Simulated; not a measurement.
# SnO2 (model cell, started as CdI2 type): phonon inputs changed, part 2 of 3

Aim: a phonon run on SnO2 (model cell, started as CdI2 type) at the usual settings, then tests of other inputs against it.

DFT PBE, scalar-relativistic, plane waves, PAW.

So far, highest frequency on the path or at a solved wavevector (cm⁻¹): step 3 (the dispersion) 586.

The structure was built from a prototype and need not be the compound's stable phase.

## (4) Test: a supercell key

The change under test: a supercell key. Against the base run the input also has no typed dielectric and Born tensors, no q mesh and a cap on SCF iterations.

input.yaml

```yaml
crystal:
  lattice:
    - [3.2279749001, 0.0, 0.0]
    - [-1.6139874501, 2.7955082663, 0.0]
    - [0.0, 0.0, 5.5239656407]
  atoms:
    - { symbol: Sn, position: [0.0, 0.0, 0.0] }
    - { symbol: O, position: [0.3333333333, 0.6666666667, 0.1831356204] }
    - { symbol: O, position: [0.6666666667, 0.3333333333, 0.8168643796] }
kpoints:
  mp_grid: { grid: [9, 9, 6] }
hamiltonian:
  xc: pbe
scf:
  occupations: { method: fixed }
  max_iter: 90
output:
  eigenvalues: true
phonons:
  method: dfpt
  supercell: [2, 2, 2]
```

On the command line:

```console
$ dft run input.yaml --threads 4 --pin off --max-ram 7168MiB --backend cpu --events-out ev --progress --plain --runs-dir out
```

Numbers of over 12 decimals in the logs are rounded to 6 here.

The log of the run:

```text
Error: invalid value for `phonons.supercell`: set with method: dfpt — a finite-displacement knob: the key is read under method: fd alone, which displaces atoms in that supercell; dfpt displaces nothing. How far the force constants reach is set under fd by supercell's repeats or qmesh's divisions, and under dfpt by the divisions of qmesh, the mesh of wave vectors that it solves, the costly one; without qmesh dfpt forms no density of states and no thermodynamic sums. Remove supercell
```

Wall time 0.01 s (4 threads of Arm Neoverse V2, shared host); peak memory 0.18 GiB.

The program refused the input before any cycle.

The program's message: “Error: invalid value for `phonons.supercell`: set with method: dfpt — a finite-displacement knob: the key is read under method: fd alone, which displaces atoms in that supercell; dfpt displaces nothin …”

The fault put into the input: a supercell asked of linear response.

## (5) Test: a typed displacement of 0.0005 Å

The change under test: a typed displacement of 0.0005 Å. A short step drowns in force noise and a long one picks up anharmonic terms. Against the base run the input also has finite displacements, to which this key belongs, in place of linear response, in a 2×2×2 supercell, no typed dielectric and Born tensors and a 10×10×6 k mesh.

input.yaml, the sections that differ from step 4:

```yaml
kpoints:
  mp_grid: { grid: [10, 10, 6] }
scf:
  occupations: { method: fixed }
phonons:
  method: fd
  supercell: [2, 2, 2]
  temperatures: { t_max: 1000, t_step: 50 }
  qpath:
    path:
      - [[0.0, 0.0, 0.0], [0.5, 0.0, 0.0], [0.33333333, 0.33333333, 0.0], [0.0, 0.0, 0.0], [0.0, 0.0, 0.5], [0.5, 0.0, 0.5], [0.33333333, 0.33333333, 0.5], [0.0, 0.0, 0.5]]
      - [[0.5, 0.0, 0.5], [0.5, 0.0, 0.0]]
      - [[0.33333333, 0.33333333, 0.5], [0.33333333, 0.33333333, 0.0]]
    npoints: 10
  amplitude: 0.0005
# crystal, hamiltonian, output: as in step 4
```

The log of the run:

```text
[...]
Crystal: 24 atoms, lattice volume = 398.779 Å³
Basis set: ecut = 420 eV, 7825 PW (Γ), exchange–correlation on 90×90×150 points (8 copies of the dense FFT grid, shifted against one another)
Bands: 128, of which v1, the nominal top of the filled ones, is band 104 counted from 1 (103 counted from 0)
Symmetry: 96 space group operations
k-points: 12 of 75
[...]
SCF iter   1: F=—  HF=-57268.217228 eV  |F-HF|=—  |Δ(HF+E_count)|=         —  Δρ=1.96e-8  dr2=8.95e-13  ethr=1.00e-12  ⟨swp⟩=4.0  Hψ=4042  notcnv=0
[...]
SCF iter   2: F=-57268.217228 eV  HF=-57268.217228 eV  |F-HF|=1.46e-11  |Δ(HF+E_count)|=  1.46e-11  Δρ=8.15e-9  dr2=1.19e-13  ethr=1.00e-12  ⟨swp⟩=5.2  Hψ=5669  notcnv=0
SCF 1 converged in 2 iterations: F = -57268.217228 eV  dr2 = 1.19e-13
[...]
Crystal: 3 atoms, lattice volume = 49.847 Å³
Basis set: ecut = 420 eV, 991 PW (Γ), exchange–correlation on 48×48×80 points (8 copies of the dense FFT grid, shifted against one another)
Bands: 17, of which v1, the nominal top of the filled ones, is band 13 counted from 1 (12 counted from 0)
Symmetry: 12 space group operations
k-points: 172 of 600 (irreducible under 2 space group operations, time reversal used)
[...]
iter 1 solved again at ethr=8.80e-8 eV; its pass at ethr=3.10e-3 eV (dr2=2.29e-5 eV) is discarded
SCF iter   1: F=—  HF=-7158.527153 eV  |F-HF|=—  |Δ(HF+E_count)|=         —  Δρ=1.14e-6  dr2=4.84e-10  ethr=8.80e-8  ⟨swp⟩=3.2  Hψ=22205  notcnv=0  defer=344
eigensolver tolerance schedule: the retry pair's looser diagonalisation over-reported the residual by 47265.64 of it (diagonalisation noise at an unbounded share of the residual, at the tolerance the schedule requests for it); recorded, not acted on — ethr = c·dr2/N_el stays at c = 1.0e-1
[...]
SCF iter   2: F=—  HF=-7158.527153 eV  |F-HF|=—  |Δ(HF+E_count)|=   4.46e-7  Δρ=1.69e-6  dr2=1.16e-9  ethr=1.86e-12  ⟨swp⟩=4.1  Hψ=8142  notcnv=0  defer=291
[...]
SCF iter   4: F=-7158.527153 eV  HF=-7158.527153 eV  |F-HF|=4.18e-11  |Δ(HF+E_count)|=  3.55e-11  Δρ=3.56e-7  dr2=4.75e-11  ethr=1.00e-12  ⟨swp⟩=5.8  Hψ=10439  notcnv=0
SCF 2 converged in 4 iterations: F = -7158.527153 eV  dr2 = 4.75e-11
[...]
Bands: 14, of which v1, the nominal top of the filled ones, is band 13 counted from 1 (12 counted from 0)
k-points: 165 of 600 (irreducible under 4 space group operations)
[...]
Eigensolver: Dense (165 Hₖ)
SCF iter   1: F=—  HF=-7158.532562 eV  |F-HF|=—  |Δ(HF+E_count)|=         —  Δρ=5.84e-4  dr2=2.48e-5  ethr=1.00e-1
[...]
SCF iter   4: F=-7158.532587 eV  HF=-7158.532586 eV  |F-HF|=1.42e-8  |Δ(HF+E_count)|=   7.85e-7  Δρ=1.39e-5  dr2=3.13e-8  ethr=1.01e-8
SCF 1 converged in 4 iterations: F = -7158.532587 eV  dr2 = 3.13e-8
[...]
Symmetry: 2 space group operations
k-points: 24 of 75 (time reversal used)
[...]
SCF iter  11: F=-57268.217225 eV  HF=-57268.217225 eV  |F-HF|=7.28e-12  |Δ(HF+E_count)|=  7.28e-12  Δρ=4.69e-9  dr2=9.61e-14  ethr=1.00e-12  ⟨swp⟩=5.0  Hψ=10350  notcnv=0
SCF 2 converged in 11 iterations: F = -57268.217225 eV  dr2 = 9.61e-14
[...]
SCF iter  10: F=-57268.217226 eV  HF=-57268.217226 eV  |F-HF|=1.46e-11  |Δ(HF+E_count)|=  2.18e-11  Δρ=4.90e-9  dr2=1.20e-13  ethr=1.00e-12  ⟨swp⟩=5.0  Hψ=11687  notcnv=0
SCF 3 converged in 10 iterations: F = -57268.217226 eV  dr2 = 1.20e-13
[...]
SCF iter  10: F=-57268.217226 eV  HF=-57268.217226 eV  |F-HF|=7.28e-12  |Δ(HF+E_count)|=    0.00e0  Δρ=1.40e-9  dr2=7.37e-15  ethr=1.00e-12  ⟨swp⟩=4.0  Hψ=12795  notcnv=0
SCF 4 converged in 10 iterations: F = -57268.217226 eV  dr2 = 7.37e-15
[...]
SCF converged after 2 iterations
Free energy (F): -57268.217228 eV
[...]
Internal energy: -57268.217228 eV  (E = F + TS)
E sigma→0 (E₀):  -57268.217228 eV
Fermi energy:    4.149855 eV
[...]
--- Forces (eV/Å), atoms counted from 1 ---
  atom   1  Sn    -0.00000000     0.00000000    -0.00000000
  atom   2  O     -0.00000000     0.00000000    -0.00008779
  atom   3  O      0.00000000    -0.00000000     0.00008779
  atom   4  Sn    -0.00000000     0.00000000    -0.00000000
  atom   5  O     -0.00000000     0.00000000    -0.00008779
  atom   6  O      0.00000000    -0.00000000     0.00008779
  atom   7  Sn    -0.00000000    -0.00000000    -0.00000000
  atom   8  O     -0.00000000     0.00000000    -0.00008779
  atom   9  O      0.00000000    -0.00000000     0.00008779
  atom  10  Sn    -0.00000000    -0.00000000    -0.00000000
  atom  11  O     -0.00000000     0.00000000    -0.00008779
  atom  12  O     -0.00000000     0.00000000     0.00008779
  atom  13  Sn    -0.00000000     0.00000000     0.00000000
  atom  14  O      0.00000000     0.00000000    -0.00008779
  atom  15  O     -0.00000000    -0.00000000     0.00008779
  atom  16  Sn    -0.00000000    -0.00000000     0.00000000
  atom  17  O      0.00000000     0.00000000    -0.00008779
  atom  18  O     -0.00000000    -0.00000000     0.00008779
  atom  19  Sn    -0.00000000     0.00000000     0.00000000
  atom  20  O      0.00000000     0.00000000    -0.00008779
  atom  21  O     -0.00000000     0.00000000     0.00008779
  atom  22  Sn    -0.00000000     0.00000000    -0.00000000
  atom  23  O      0.00000000     0.00000000    -0.00008779
  atom  24  O     -0.00000000    -0.00000000     0.00008779
  max |Σ_I F_I| component: 9.40e-19 eV/Å
--- Band table (eV; the first three rows and the last of 12) ---
  k-point 0: bands = [... 100 lower, 3.9874, 4.0129, 4.0129, 4.0129, 6.4527, 7.0829, 9.4885, 9.4885, ... 20 higher]
  k-point 1: bands = [... 100 lower, 3.9978, 4.0104, 4.0104, 4.0104, 6.6152, 6.9277, 9.5014, 9.5014, ... 20 higher]
  k-point 2: bands = [... 100 lower, 4.0424, 4.0432, 4.0568, 4.0568, 6.9884, 7.5031, 9.4393, 9.4786, ... 20 higher]
  k-point 11: bands = [... 100 lower, 4.0683, 4.0804, 4.0869, 4.1318, 8.8126, 8.8259, 8.8940, 8.9120, ... 20 higher]
--- Phonons: 3 displaced members + reference (amplitude 0.0005 Å, Σ member SCF iterations 31) ---
  symmetry images taken by strict's conditions (phonons.symmetry_images: auto; settled by no image being taken that strict refuses)
  ASR residual: 3.561e-4 → 0.000e0 eV/Å²; symmetrization residual: 6.436e-5 eV/Å²
  largest component of a force at the reference: 8.8e-5 eV/Å
  ASR residual per site (eV/Å²): 3.56e-4 2.00e-4 2.00e-4
  Γ frequencies (cm⁻¹): 0.00 0.00 0.00 379.49 379.49 429.87 429.87 474.56 478.03
  Unit cell's response to a homogeneous field: 3 representative field directions (Σ response iterations 18)
  ε∞ (high-frequency dielectric tensor):
        4.031443    -0.000000     0.000000
       -0.000000     4.031443     0.000000
        0.000000     0.000000     2.212728
  ε⁰ (static dielectric tensor): not given — the deck does not say what the cell's rigid motions are, and on a molecule in a box or a wire the rigid rotations would enter the sum over the modes at Γ. For a crystal or a slab, whose only rigid motions are the translations, set phonons.rigid_motions: translations.
  Born effective charges Z* (e; rows j = field, columns β = displacement):
    site 0:
         4.53431   -0.00000    0.00000
        -0.00000    4.53431    0.00000
         0.00000    0.00000    1.60011
    site 1:
        -2.26715    0.00000   -0.00000
         0.00000   -2.26715   -0.00000
        -0.00000   -0.00000   -0.80006
    site 2:
        -2.26715    0.00000   -0.00000
         0.00000   -2.26715   -0.00000
        -0.00000   -0.00000   -0.80006
  Z* charge neutrality: 1.621e-3 e pre-enforcement
  solved inside a basis spanned on the 10×10×6 k-mesh, on 10×10×6 k-points, its susceptibility summed on 14×14×8: ε∞ is read to err by 1.0e-2, Z* by 1.6e-2 e; Z* is corrected for what the basis lacks
  optical modes at Γ without the LO–TO term, one row a degenerate level:
      ω (cm⁻¹)  modes    IR ((D/Å)²/amu)
        379.49      2            37.6392
        429.87      2             0.0000
        474.56      1             0.0000
        478.03      1             2.3436
  optical modes at Γ + LO–TO along q̂ = [1.0000, 0.0000, 0.0000]:
      ω (cm⁻¹)  modes    IR ((D/Å)²/amu)
        379.49      1            18.8196
        429.87      2             0.0000
        474.56      1             0.0000
        478.03      1             2.3436
        586.30      1            18.8196
  optical modes at Γ + LO–TO along q̂ = [0.0000, 1.0000, 0.0000]:
      ω (cm⁻¹)  modes    IR ((D/Å)²/amu)
        379.49      1            18.8196
        429.87      2             0.0000
        474.56      1             0.0000
        478.03      1             2.3436
        586.30      1            18.8196
  optical modes at Γ + LO–TO along q̂ = [0.0000, 0.0000, 1.0000]:
      ω (cm⁻¹)  modes    IR ((D/Å)²/amu)
        379.49      2            37.6392
        429.87      2             0.0000
        474.56      1             0.0000
        523.29      1             2.3436
[...]
zero-point energy: 0.196323 eV/cell   skipped modes (ω ≤ 0): 3   rigid motions above zero, counted: 18   left out of the sums: 5.74e-5 of the cell's modes: C_V's classical limit lies that fraction below 3 k_B per atom; for a crystal, a wire or a layer, F and S can be off by more, and a phonons.interpolated_qmesh denser along its periods is the remedy for the sampling
```

Run time: 2.2 min. Hardware: 4 threads; peak memory 2 GiB; 8.7 min of CPU time.

This step gave:

```yaml
atoms_in_the_supercell: 24
sum_rule_residual_before_enforcement: 3.56e-4 eV/Å²
miss_of_the_charge_sum_rule: 0.001621 e
estimated_error_of_the_dielectric_tensor: 0.01017
estimated_error_of_the_born_charges: 0.01568 e
lowest_frequency_on_the_path: 0 cm⁻¹
highest_frequency_on_the_path_or_at_a_solved_wavevector: 586.7 cm⁻¹
mean_frequency: 351.9 cm⁻¹
```

Without the LO-TO term. Patterns of degenerate modes are one choice out of their space. The modes at Γ (shares of kinetic energy by element, %):

```
mode  frequency (cm⁻¹)  symmetry  Sn %  O %
   1               0.0  acoustic    79   21
   2               0.0  acoustic    79   21
   3               0.0  acoustic    79   21
   4             379.5        Eu    21   79
   5             379.5        Eu    21   79
   6             429.9        Eg     0  100
   7             429.9        Eg     0  100
   8             474.6       A1g     0  100
   9             478.0       A2u    21   79
```

With finite displacements and a typed displacement of 0.0005 Å in place of linear response, the modes at Γ move by less than 0.1 cm⁻¹.

(Continued in part 3 of 3.)

[Logs are printed without paths, hosts, clocks, repeated set-up lines and the standing remarks that a program may print on its own settings, such as how far it seeks lower states.]

[Hosts, paths, dates, database ids (printed as entryN), source tags and the programs' standing remarks are cut or masked in the printed files.]
